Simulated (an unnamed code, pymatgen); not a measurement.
# MgFe2Sn2, a series: Mn in place of Fe

Space group I4/mmm (no. 139), a = 3.7840 Å, c = 12.8399 Å.

| site | atom | x | y | z |
| --- | --- | --- | --- | --- |
| 4e | Sn | 1/2 | 1/2 | 0.1127 |
| 4d | Fe | 1/2 | 0 | 1/4 |
| 2a | Mg | 0 | 0 | 0 |

A made-up structure: cell and coordinates come from a PBEsol relaxation of a made-up starting structure.

Calculated pattern (pymatgen): kinematic powder X-ray diffraction, neutral independent atoms without anomalous dispersion, Lorentz-polarisation factor of an unpolarised beam without monochromator, no thermal factor. The library's third form-factor coefficient of Sn was corrected from 2.118 to 2.78.

Radiation: X-rays of λ = 0.2066 Å; lines of intensity 1 or more. Sites are counted in the order of the table. The series: Mn in place of Fe, at the fixed cell. At x = 0.5 the mixed sites hold 0.5 Fe, 0.5 Mn (multiplicity 4), and the other members scale with x.

Line positions don't change along the series; relative intensities do.

```csv
2θ (°),hkl,x = 0,0.1,0.5
3.26,101,100.0,100.0,100.0
3.69,004,5.1,5.2,5.5
4.18,103,52.4,52.4,52.4
4.42,110,20.8,21.0,21.7
4.79,112,52.5,52.2,50.8
5.53,006,10.8,10.7,10.4
5.57,105,64.8,64.8,64.8
5.76,114,99.8,99.4,97.8
6.26,200,56.5,56.3,55.6
6.53,202,2.0,1.9,1.8
7.06,211,26.9,26.9,26.9
7.27,204,3.9,4.0,4.2
7.38,008,13.6,13.6,13.3
7.53,213,21.0,21.0,21.0
8.36,206,12.6,12.5,12.2
8.38,215,40.0,40.0,40.0
8.61,118,3.6,3.6,3.8
8.86,220,19.8,19.8,19.5
8.88,109,12.7,12.7,12.7
9.44,301,5.7,5.7,5.7
9.60,224,1.9,1.9,2.0
9.68,208,23.2,23.1,22.7
9.80,303,4.7,4.7,4.7
9.90,310,4.7,4.7,4.9
```

Among lines that reach an intensity of 2 and stay in both lists, at x = 0.5 004 rises most in proportion (5.1 to 5.5). Each list is scaled to its own strongest line, so a change of that line moves all others; ratios of lines are what counts. These lines move by under 10 %, so this radiation hardly sees the change.

The contrast between Fe and Mn is 1 electrons for X-rays and 13.18 fm for neutrons (9.45 and -3.73 fm).

The same ends with neutrons of λ = 2.52 Å (no thermal factor), 2θ from 5° to 120°, the lines of either list (24 at most); a dash means under 2:

```
2θ (°)  hkl  x = 0    0.5
 22.64  002   29.1      -
 40.62  101    4.8   14.7
 46.22  004    8.9      -
 52.78  103   26.2   80.3
 56.19  110      -   37.4
 61.35  112  100.0   75.4
 72.14  006   10.6    3.1
 72.74  105   32.7  100.0
 75.62  114   70.9   50.1
 83.51  200   66.5   83.6
 87.94  202   12.7      -
 97.36  211    2.9    8.9
 97.87  116   30.6    8.2
101.25  204   13.3      -
103.45  008   25.4   29.5
106.39  213   24.2   74.0
```

Measured cost of this study's runs, whether or not they are used above (MgFe2Sn2), all on 4 threads of Arm Neoverse V1, shared host:

| program | run | level | atoms | k-mesh | cutoff | runs | wall time |
| --- | --- | --- | --- | --- | --- | --- | --- |
| pymatgen | X-ray powder pattern | – | – | – | – | 4 | 1.5 s each |
| pymatgen | neutron powder pattern | – | – | – | – | 2 | 1.5 s each |
| unnamed code | cell relaxation | PBEsol, spin-polarised | 5 | 9×9×9 | 420 eV | 1 | 3 min |

[Logs are printed without paths, hosts, clocks, repeated set-up lines and the standing remarks that a program may print on its own settings, such as how far it seeks lower states.]

[A formula made up here can match a known compound.]
